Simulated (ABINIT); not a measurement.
Entries from a set of simulations; values are calculated unless marked as measured.

## GeBr2 (P-3m1): third-order response

Symmetry: P-3m1, No. 164, trigonal system. Conventional cell: a = 3.916 Å, b = 3.916 Å, c = 6.100 Å, α = 90.00°, β = 90.00°, γ = 120.00°. Nearest to Ge lie 6 Br at 2.77 Å. Nearest to Br lie 3 Ge at 2.77 Å. Farther neighbours and most contacts between anions are not listed.

- method: DFT LDA, scalar-relativistic, plane waves, HGH norm-conserving pseudopotentials
- program: ABINIT 10.8.3
- settings of one run: cutoff 20 Ha, 6×6×4 k-mesh, nonlocal form Legendre, fixed occupations, q point (0, 0, 0), field response on, Raman on, tolvrs 1.00e-10
- notes: The structure was built from a prototype and need not be the compound’s stable phase. The program’s warnings: Pseudopotential file pspxc: 1, not equal TO input ixc: 7 
 and input ival=0 not equal disk file ival=9
. The base run prints -2.2 GPa, mostly the error of a finite basis; the relaxation, with a smoothed and higher cutoff, had brought the cell to rest. An error of this size shows a cutoff that is short for these files. These are harmonic frequencies at zero temperature: anharmonic shifts and linewidths and thermal expansion are left out. The HGH files keep few electrons and have no core correction, which is cheap but rough for Ge.
- space group after relaxation: P-3m1
- volume per atom: 27.0 Å³
- highest optical zone-centre mode (no LO-TO term): 200.1 cm⁻¹
- lowest optical zone-centre mode: 74.4 cm⁻¹
- highest mode moved by the LO-TO term: 216.2 cm⁻¹
- mean high-frequency dielectric constant: 6.71
- largest Born charge in size (third of the trace): 3.51 e
- mean static dielectric constant: 35.6
- imaginary optical modes at the zone centre (no q mesh in this session): none

The largest Raman activity of GeBr2 (P-3m1) lies at 138 cm⁻¹. At the LDA level the optical modes of GeBr2 (P-3m1) at the zone centre (no LO-TO term) run from 74 to 200 cm⁻¹.

Measured cost of this study's runs, whether or not they are used above (ABINIT, LDA, GeBr2, 3 atoms, k-mesh 6×6×4), on shared hosts:

| run | cutoff | hardware | runs | wall time |
| --- | --- | --- | --- | --- |
| single point | 20 Ha | 4 MPI ranks of Arm Neoverse V1 | 2 | 5 to 7.9 s each |
| relax cell and atoms | 21 Ha | 4 MPI ranks of Arm Neoverse V1 | 2 | 11 s to 3.7 min each |
| relax cell and atoms | 26 Ha | 4 MPI ranks of Arm Neoverse V1 | 1 | 90 s |
| non-self-consistent bands | 20 Ha | 4 MPI ranks of Arm Neoverse V1 | 1 | 3.1 s |
| zone-centre linear response | 20 Ha | 4 MPI ranks of Arm Neoverse V1 | 1 | 2.4 min |
| zone-centre analysis | 20 Ha | 1 thread of Arm Neoverse V1 | 1 | 0.67 s |

Each time is that of one step. Some steps read the files of earlier runs, which need not all be listed here.

[Hosts, paths, dates, database ids (printed as entryN), source tags and the programs' standing remarks are cut or masked in the printed files.]
